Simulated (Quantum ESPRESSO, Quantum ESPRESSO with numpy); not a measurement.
# What limits the mobility in BeCdO2 (invented, CuAu-ordered zincblende type)

Estimate the carrier mobilities of BeCdO2 (invented, CuAu-ordered zincblende type) from masses, dielectric constants, phonons and deformation potentials. The cell was relaxed beforehand at this level; its volume lies 6.6 % under that of the starting entry.

Main program and level: Quantum ESPRESSO 7.5; DFT PBE, scalar-relativistic, plane waves, GBRV ultrasoft pseudopotentials.

Report form: the programs' logs are mostly left out.

## (1) The starting structure

It takes space group P-4m2 (No. 115, tetragonal). Conventional cell: a = 3.015 Å, b = 3.015 Å, c = 4.870 Å, α = 90.00°, β = 90.00°, γ = 90.00°. Be has 4 O at 1.72 Å nearest. Cd has 4 O at 2.20 Å nearest. O has 2 Be at 1.72 Å and 2 Cd at 2.20 Å nearest. Farther neighbours and most contacts between anions are not listed.

## (2) Ground state

The self-consistent density of the unstrained cell, on which its band runs build.

Input file scf.in:

```
 &control
    calculation='scf',
    prefix='x',
    outdir='./tmp',
    pseudo_dir='./pseudo',
    tprnfor=.true.,
    tstress=.true.,
 /
 &system
    ibrav=0,
    nat=4,
    ntyp=3,
    ecutwfc=45.0,
    ecutrho=270.0,
    occupations='fixed',
    nbnd=16,
 /
 &electrons
    conv_thr=1.0d-12,
    mixing_beta=0.7,
    electron_maxstep=100,
 /
ATOMIC_SPECIES
 Be      9.0122  Be.upf
 Cd    112.4140  Cd.upf
 O      15.9990  O.upf
CELL_PARAMETERS angstrom
     3.014934969    0.000000000    0.000000000
     0.000000000    3.014934969    0.000000000
     0.000000000    0.000000000    4.869757661
ATOMIC_POSITIONS crystal
 Be     0.000000000   0.000000000   0.000000000
 Cd     0.500000000   0.500000000   0.500000000
 O      0.000000000   0.500000000   0.171344357
 O      0.500000000   0.000000000   0.828655643
K_POINTS automatic
 8 8 6 0 0 0
```

Run with:

```
OMP_NUM_THREADS=1 mpirun -n 4 pw.x -nk 4 -in scf.in > scf.out
```

Run time: 8.2 s. Hardware: 4 MPI ranks of Arm Neoverse V2, shared host; peak memory 0.09 GiB; 33 s of CPU time.

This step gave:

```
free energy                  : -2826.7476 eV
energy per atom              : -706.6869 eV
volume per atom              : 11.07 Å³
pressure                     : 0.3007 GPa
gap on the ground-state mesh : 0.8961 eV
```

At this level the gap is 0.90 eV on the k-mesh of the self-consistent run, which can miss the band edges.

## (3) Curvature at the band edges

The curvature is taken from levels at small steps around each extremum, in 13 directions and at two step lengths.

Input file bands.in:

```
 &control
  verbosity = 'high'
    calculation='bands',
    prefix='x',
    outdir='./tmp',
    pseudo_dir='./pseudo',
 /
 &system
  nbnd = 24
    ibrav=0,
    nat=4,
    ntyp=3,
    ecutwfc=45.0,
    ecutrho=270.0,
    occupations='fixed',
 /
 &electrons
  diago_full_acc = .true.
  diago_thr_init = 1.0d-9
    conv_thr=1.0d-12,
    mixing_beta=0.7,
    electron_maxstep=100,
 /
ATOMIC_SPECIES
 Be      9.0122  Be.upf
 Cd    112.4140  Cd.upf
 O      15.9990  O.upf
CELL_PARAMETERS angstrom
     3.014934969    0.000000000    0.000000000
     0.000000000    3.014934969    0.000000000
     0.000000000    0.000000000    4.869757661
ATOMIC_POSITIONS crystal
 Be     0.000000000   0.000000000   0.000000000
 Cd     0.500000000   0.500000000   0.500000000
 O      0.000000000   0.500000000   0.171344357
 O      0.500000000   0.000000000   0.828655643
K_POINTS crystal
 159
   0.000000000  0.000000000  0.000000000 1
   0.003838734  0.000000000  0.000000000 1
   0.000000000  0.003838734  0.000000000 1
   0.000000000  0.000000000  0.006200368 1
   0.002714395  0.002714395  0.000000000 1
   0.002714395 -0.002714395  0.000000000 1
   0.002714395  0.000000000  0.004384322 1
   0.002714395  0.000000000 -0.004384322 1
      [... 151 more points cut here ...]
```

Run with:

```
OMP_NUM_THREADS=1 mpirun -n 4 pw.x -nk 4 -in bands.in > bands.out
```

It took 16 s on 4 MPI ranks; peak memory 0.09 GiB; 62 s of CPU time.

This step gave:

```yaml
gap: 0.8961 eV
least_direct_gap_at_the_extrema: 0.8961 eV
```

Principal masses from central differences at 0.008 and 0.03 1/Å; none where several bands meet, where no mass tensor could be fitted or where the gap at the point is too small for a parabola; 0.04 and 0.08 1/Å away from Γ, extrapolated to zero step, since the plane-wave count jumps with k. Band extrema:

| band | point | k1 | k2 | k3 | valleys in the zone | degeneracy | E - E_VBM (eV) | direct gap there (eV) | m1 (m_e) | m2 (m_e) | m3 (m_e) | DOS mass of one valley (m_e) | conductivity mass (m_e) | non-parabolicity (1/eV) |
| --- | --- | --- | --- | --- | --- | --- | --- | --- | --- | --- | --- | --- | --- | --- |
| conduction | Γ | 0 | 0 | 0 | 1 | 1 | 0.8961 | 0.8961 | 0.192 | 0.192 | 0.286 | 0.219 | 0.216 | - |
| valence | Γ | 0 | 0 | 0 | 1 | 2 | 0 | 0.8961 | - | - | - | - | - | - |
| valence | (0.24,0.24,-0.5) | 0.2418 | 0.2419 | -0.5 | 4 | 1 | -0.1595 | 3.765 | 1.15 | 4.63 | 4.63 | 2.91 | 2.3 | - |

The refined gap is 0.896 eV, within a few meV of the value on the ground-state mesh.

## (4) Deformation potentials

Levels of different cells share no zero. Differences between bands need none; single edges are taken against the potential at the nuclei and a deep semicore band.

This step: DFT PBE, scalar-relativistic, plane waves, GBRV ultrasoft pseudopotentials (Quantum ESPRESSO with numpy post-processing).

Numbers from this step:

```yaml
modulus_for_uniform_scaling_voigt: 141.1 GPa
conduction_volume_potential: 2.517 eV, from the deepest semicore band
valence_volume_potential: 4.317 eV, from the deepest semicore band
longitudinal_constants: 224, 224, 246.3 GPa, along x, y and z of the run's Cartesian frame, ions relaxed
effective_acoustic_potentials: 2.92, 4.48 eV, electrons and holes, as the scattering model takes them: the volume part, with a shear part where a uniaxial potential or b and d were obtained; below cubic symmetry the r.m.s. over the strain directions that were run, each counted once
bulk_modulus: 136 GPa
volume_deformation_potential_of_the_gap: -1.8 eV, dE_gap/dlnV
pressure_coefficient_of_the_gap: 10.7 meV/GPa
```

Central differences at +-0.01; hydro per unit volume strain; mean over a degenerate set; potential at the nuclei: smooth potential under a Gaussian of 0.2 Å, mean over atoms; neither reference gives absolute potentials. Deformation, by row:

| strain | band | point | kx (Å⁻¹) | ky (Å⁻¹) | kz (Å⁻¹) | dE/d(strain), from the electrostatic potential at the nuclei (eV) | the same from the deepest semicore band (eV) | lowest branch less the mean (eV) | highest branch less the mean (eV) |
| --- | --- | --- | --- | --- | --- | --- | --- | --- | --- |
| hydro | conduction | Γ | 0 | 0 | 0 | -1.344 | 2.517 | - | - |
| hydro | valence | Γ | 0 | 0 | 0 | 0.456 | 4.317 | 0 | 0 |
| xx | conduction | Γ | 0 | 0 | 0 | -0.873 | 4.085 | - | - |
| xx | valence | Γ | 0 | 0 | 0 | 0.313 | 5.271 | -2.562 | 2.562 |
| zz | conduction | Γ | 0 | 0 | 0 | -2.291 | -0.628 | - | - |
| zz | valence | Γ | 0 | 0 | 0 | 0.74 | 2.403 | 0 | 0 |

One per cent more volume, by uniform scaling, moves the gap of 0.90 eV by -18 meV.

## (5) Zone-centre phonons and dielectric response

The response to fields and displacements at Γ gives ε∞, the Born charges and the optical modes.

This step: DFT PBE, scalar-relativistic, plane waves, GBRV ultrasoft pseudopotentials (Quantum ESPRESSO 7.5).

Input file ph.in:

```
phonons
 &inputph
    prefix='x',
    outdir='./tmp',
    fildyn='g.dyn',
    tr2_ph=1.0d-16,
    epsil=.true.,
 /
0.000000000 0.000000000 0.000000000
```

scf.in is that of step 2.

Run with:

```
OMP_NUM_THREADS=1 mpirun -n 4 ph.x -nk 4 -in ph.in > ph.out
```

The job ended after 5 min (4 MPI ranks; peak memory 0.18 GiB; 20 min of CPU time).

ε∞:

```
5.51 0.00 0.00
0.00 5.51 0.00
0.00 0.00 5.30
```

Born charge (rows field, columns displacement), before the sum rule (e), principal values of the symmetric part by kind of site:

| atom | atoms with these values | low | middle | high | mean |
| --- | --- | --- | --- | --- | --- |
| Be1 | 1 | 1.94 | 2.05 | 2.05 | 2.01 |
| Cd2 | 1 | 2.15 | 2.15 | 2.29 | 2.20 |
| O3 | 2 | -2.26 | -2.11 | -1.95 | -2.11 |

In full for O3:

```
-1.95  0.00  0.00
 0.00 -2.26  0.00
 0.00  0.00 -2.11
```

Normalised displacements of the dynamical-matrix file; no sum rule. Modes at Γ, with each element's share of the kinetic energy:

```csv
mode,frequency (cm⁻¹),symmetry,Be %,Cd %,O %
1,14.7,B_2 X_3 W_2 I+R,6,73,21
2,17.5,E X_5 W_3 I+R,5,75,20
3,17.5,E X_5 W_3 I+R,5,75,20
4,160.5,E X_5 W_3 I+R,18,23,59
5,160.5,E X_5 W_3 I+R,18,23,59
6,384.0,B_2 X_3 W_2 I+R,7,26,67
7,432.0,E X_5 W_3 I+R,0,2,98
8,432.0,E X_5 W_3 I+R,0,2,98
9,496.6,E X_5 W_3 I+R,77,0,23
10,496.6,E X_5 W_3 I+R,77,0,23
11,568.7,A_1 X_1 W_1 R,0,0,100
12,682.7,B_2 X_3 W_2 I+R,87,1,13
```

Displacements in mode 1 (14.7 cm⁻¹), the largest set to 1:
```
Be1 0.00 0.00 0.99
Cd2 0.00 0.00 1.00
O3  0.00 0.00 1.00
O4  0.00 0.00 1.00
```

Displacements in mode 7 (432.0 cm⁻¹), the largest set to 1:
```
Be1  0.00 -0.04  0.00
Cd2  0.00  0.06  0.00
O3  -0.01  0.63  0.00
O4   0.00 -1.00  0.00
```

The three lowest modes stand at up to 18 cm⁻¹ in size, where pure translations would give zero.

## (6) dynmat.x

The dynamical matrix is diagonalised with the sum rule, and the modes' dipoles give the ionic part of the static constant.

Input file dynmat.in:

```
 &input
    fildyn='g.dyn',
    asr='simple',
    fileig='dynmat.eig',
    lperm=.true.,
 /
```

Run with:

```
dynmat.x -in dynmat.in > dynmat.out
```

Run time: 0.47 s. Hardware: 1 thread; peak memory 0.18 GiB.

Unit eigenvectors of the mass-weighted matrix after the sum rule; no LO-TO term. Modes at Γ, with each element's share of the kinetic energy:

| mode | frequency (cm⁻¹) | symmetry | Be % | Cd % | O % |
| --- | --- | --- | --- | --- | --- |
| 1 | 0.0 | B_2 X_3 W_2 I+R | 6 | 73 | 21 |
| 2 | 0.0 | E X_5 W_3 I+R | 6 | 73 | 21 |
| 3 | 0.0 | E X_5 W_3 I+R | 6 | 73 | 21 |
| 4 | 157.2 | E X_5 W_3 I+R | 19 | 25 | 56 |
| 5 | 157.2 | E X_5 W_3 I+R | 19 | 25 | 56 |
| 6 | 383.6 | B_2 X_3 W_2 I+R | 8 | 26 | 66 |
| 7 | 432.2 | E X_5 W_3 I+R | 0 | 2 | 98 |
| 8 | 432.2 | E X_5 W_3 I+R | 0 | 2 | 98 |
| 9 | 491.9 | E X_5 W_3 I+R | 76 | 0 | 24 |
| 10 | 491.9 | E X_5 W_3 I+R | 76 | 0 | 24 |
| 11 | 568.7 | A_1 X_1 W_1 R | 0 | 0 | 100 |
| 12 | 680.2 | B_2 X_3 W_2 I+R | 87 | 1 | 13 |

Displacements in mode 4 (157.2 cm⁻¹), the largest set to 1:
```
Be1  0.86 -0.41  0.00
Cd2 -0.28  0.14  0.00
O3   0.50 -0.48  0.00
O4   1.00 -0.24  0.00
```

Displacements in mode 12 (680.2 cm⁻¹), the largest set to 1:
```
Be1  0.00  0.00  1.00
Cd2  0.00  0.00 -0.02
O3   0.00  0.00 -0.20
O4   0.00  0.00 -0.20
```

Each mode apart, no LO-TO term. Lines of the infrared spectrum (strongest = 100):

| position (cm⁻¹) | lines merged | label | IR intensity, relative |
| --- | --- | --- | --- |
| 157 | 2 | E X_5 W_3 I+R | 13 |
| 384 | 1 | B_2 X_3 W_2 I+R | 16 |
| 432 | 2 | E X_5 W_3 I+R | 1.5 |
| 492 | 2 | E X_5 W_3 I+R | 100 |
| 569 | 1 | A_1 X_1 W_1 R | 0.0 |
| 680 | 1 | B_2 X_3 W_2 I+R | 39 |

ε₀ (ions relaxed, fixed cell):

```
15.34  0.00  0.00
 0.00 15.34  0.00
 0.00  0.00  9.28
```

The highest mode in this list at Γ, 680.2 cm⁻¹, is mostly motion of Be (87 % of the kinetic energy). The infrared spectrum is led by the line at 492 cm⁻¹ (E X_5 W_3 I+R), followed by 680 (B_2 X_3 W_2 I+R) and 384 (B_2 X_3 W_2 I+R).

## (7) Zone-centre modes with the field of longitudinal waves

Input file dynmat.in:

```
 &input
    fildyn='g.dyn',
    asr='simple',
    fileig='dynmat.eig',
    q(1)=1.0,
    q(2)=0.0,
    q(3)=0.0,
 /
```

Run with:

```
dynmat.x -in dynmat.in > dynmat.out
```

The job ended after 0.47 s (1 thread; peak memory 0.18 GiB).

## (8) Zone-centre modes with the field of longitudinal waves

Input file dynmat.in:

```
 &input
    fildyn='g.dyn',
    asr='simple',
    fileig='dynmat.eig',
    q(1)=0.0,
    q(2)=0.0,
    q(3)=1.0,
 /
```

Run with:

```
dynmat.x -in dynmat.in > dynmat.out
```

Wall time 0.46 s (1 thread); peak memory 0.18 GiB.

## (9) Polaron and mobility models

The masses and dielectric data now enter closed formulas: Feynman's polaron for polar coupling, and, with the potentials and the stiffness, relaxation times for acoustic, polar and impurity scattering.

This step: DFT PBE, scalar-relativistic, plane waves, GBRV ultrasoft pseudopotentials (Quantum ESPRESSO with numpy post-processing).

This step gave:

- electron hydrogenic level: 16.5 meV, effective-mass donor or acceptor, conductivity mass and static constant
- electron bohr radius: 32.7 Å
- Fröhlich estimate of the gap shift: -241.9 meV, zero-point, weak-coupling estimate

Parabolic valleys; elastic rates added, polar scattering with in-scattering (Rode's ladder). Electrons at 300 K, model:

| n = N_ionised (cm^-3) | mobility (cm²/Vs) | \|S\| (uV/K) | conductivity (S/cm) | power factor (uW/cm K²) |
| --- | --- | --- | --- | --- |
| 1.00e15 | 1330 | 852 | 0.213 | 0.154 |
| 1.00e16 | 1280 | 655 | 2.05 | 0.88 |
| 1.00e17 | 1070 | 464 | 17.1 | 3.68 |
| 1.00e18 | 645 | 275 | 103 | 7.8 |
| 1.00e19 | 310 | 102 | 497 | 5.2 |
| 1.00e20 | 273 | 29 | 4370 | 3.74 |

Parabolic valleys; elastic rates added, polar scattering with in-scattering (Rode's ladder). Holes at 300 K, model:

```
n = N_ionised (cm^-3)  mobility (cm²/Vs)  |S| (uV/K)  conductivity (S/cm)  power factor (uW/cm K²)
              1.00e15               21.9        1222               0.0035                  0.00523
              1.00e16               21.8        1023               0.0349                   0.0365
              1.00e17               21.2         827                 0.34                    0.232
              1.00e18               18.7         635                    3                     1.21
              1.00e19               13.2         447                 21.1                     4.22
              1.00e20               8.83         251                  141                      8.9
```

Isotropic Froehlich model, one effective LO mode; binding, v, w, mass and radius near 0 K, while the mobility takes v and w at 300 K. Polarons, by row:

| carrier | Froehlich alpha | alpha hw (meV) | Feynman binding energy (meV) | v | w | model mass v²/w² (band masses) | radius (Å) | Hellwarth mobility at 300 K (cm²/Vs) |
| --- | --- | --- | --- | --- | --- | --- | --- | --- |
| electron | 0.643 | 54.9 | 55.6 | 3.02 | 2.86 | 1.11 | 45.4 | 425 |
| hole | 2.19 | 187 | 193 | 3.23 | 2.64 | 1.5 | 7.03 | 7.48 |

300 K, model. Table of mobility by carriers; values in cm²/Vs:

| carriers (cm^-3) | electron, mobility | hole, mobility |
| --- | --- | --- |
| 1.0e15 | 1330 | 21.9 |
| 1.0e16 | 1280 | 21.8 |
| 1.0e17 | 1070 | 21.2 |
| 1.0e18 | 645 | 18.7 |
| 1.0e19 | 310 | 13.2 |
| 1.0e20 | 273 | 8.83 |

Models at n = N_ionised = 1e16 cm^-3; no intervalley or optical deformation scattering. Table of electron mobility by temperature; values in cm²/Vs:

```csv
temperature (K),Hellwarth polaron,acoustic,polar optical,impurity,total
100,1.2e5,3.9e5,1.1e6,25200,21100
150,6520,2.1e5,42300,39800,15500
200,1610,1.4e5,7990,55800,5950
300,425,74700,1360,90900,1280
400,226,48500,525,1.3e5,510
500,156,34700,288,1.7e5,283
700,102,21000,145,2.6e5,144
```

Models at n = N_ionised = 1e16 cm^-3; no intervalley or optical deformation scattering. Table of hole mobility by temperature; values in cm²/Vs:

```
temperature (K)  Hellwarth polaron  acoustic  polar optical  impurity  total
            100               2190       361          28200      4920    283
            150                116       197           1070      8160    148
            200               28.4       128            202     11700   71.9
            300               7.48      69.5           34.5     19800   21.8
            400               3.97      45.2           13.2     28700   9.87
            500               2.76      32.3           7.28     38500    5.8
            700               1.85      19.5           3.66     59900   3.05
```

Formulas: α = (e²/4πε₀ħ)(1/ε∞ − 1/ε₀)√(m/2ħω) with the density-of-states mass of one valley; Feynman's variational v and w at temperature (Ōsaka), with Hellwarth's mobility on the conductivity mass; acoustic rate ∝ D² kT g(E)/C; Brooks–Herring impurities; elastic rates added at each energy, and the polar term solved with its in-scattering on Rode's ladder of energies E ± ħω; hydrogenic level 13.6 eV · m/ε₀² on the conductivity mass.

The models took:

| Property | Result |
| --- | --- |
| masses from | DFT PBE, scalar-relativistic, plane waves, GBRV ultrasoft pseudopotentials  |
| coupling from | DFT PBE, scalar-relativistic, plane waves, GBRV ultrasoft pseudopotentials  |
| ε∞ | 5.439  |
| ε static | 13.32  |
| LO energy | 85.36 meV, effective (Hellwarth-Biaggio B) |
| longitudinal modulus | 231.5 GPa |
| potential reference | deepest semicore band  |
| electron DOS mass | 0.219 m_e, one valley and band |
| electron conductivity mass | 0.216 m_e |
| electron valleys or bands | 1  |
| electron deformation potential | 2.92 eV (0.5 at least) |
| hole DOS mass | 2.53 m_e, one valley and band |
| hole conductivity mass | 2.52 m_e |
| hole valleys or bands | 2  |
| hole deformation potential | 4.48 eV (0.5 at least) |

## (10) What came out

```
electron polaron                           : α = 0.643, binding 55.6 meV, Hellwarth mobility (polar modes) 425 cm²/Vs at 300 K
hole polaron                               : α = 2.19, binding 193 meV, Hellwarth mobility (polar modes) 7.48 cm²/Vs at 300 K
electron mobility, model, 300 K, 1e17 cm⁻³ : 1070 cm²/Vs
hole mobility, model, 300 K, 1e17 cm⁻³     : 21.2 cm²/Vs
electron hydrogenic level                  : 16.5 meV, effective-mass donor or acceptor, conductivity mass and static constant
electron bohr radius                       : 32.7 Å
Fröhlich estimate of the gap shift         : -241.9 meV, zero-point, weak-coupling estimate
```

**Reading.** The electron couples weakly to the polar modes (α under 1), and a band picture holds. The hole couples with intermediate strength, and forms a large polaron of raised mass. The continuum model cannot tell whether a carrier traps itself on a few atoms, as holes do in many halides and oxides. Two models stand side by side: the polaron model dresses the carrier and counts polar modes alone, while the relaxation-time model keeps the bare mass and adds acoustic and impurity scattering, so their mobilities need not agree. Hellwarth's formula also reads low where kT is well under the phonon energy, by about 3kT/2ħω. For electrons at 300 K and 1e16 cm⁻³ the polar optical scattering limits the model's mobility. For holes at 300 K and 1e16 cm⁻³ the polar optical scattering limits the model's mobility. The pressure coefficient in the table follows from the strain along each axis, since pressure strains this cell unevenly. These are closed-form models on parabolic, isotropic bands, good for trends. They leave out intervalley, optical deformation and piezoelectric scattering, so where polar coupling is weak the mobilities can be several times too high, for holes up to ten times. Semilocal functionals usually give gaps that are too small, and light masses that are too light along with them. Spin–orbit coupling is left out, which can shift and split bands of the heavier elements. The structure was built on a prototype and is not known to exist; its stability against other structures was not tested. Below cubic symmetry pressure strains the axes unequally, so the pressure coefficient is built from the potentials along the axes and differs from −a/B.

[Launcher and loader lines and one remark on files are left out of these logs.]

[Logs are printed without paths, hosts, clocks, repeated set-up lines and the standing remarks that a program may print on its own settings, such as how far it seeks lower states.]

[Hosts, paths, dates, database ids (printed as entryN), source tags and the programs' standing remarks are cut or masked in the printed files.]
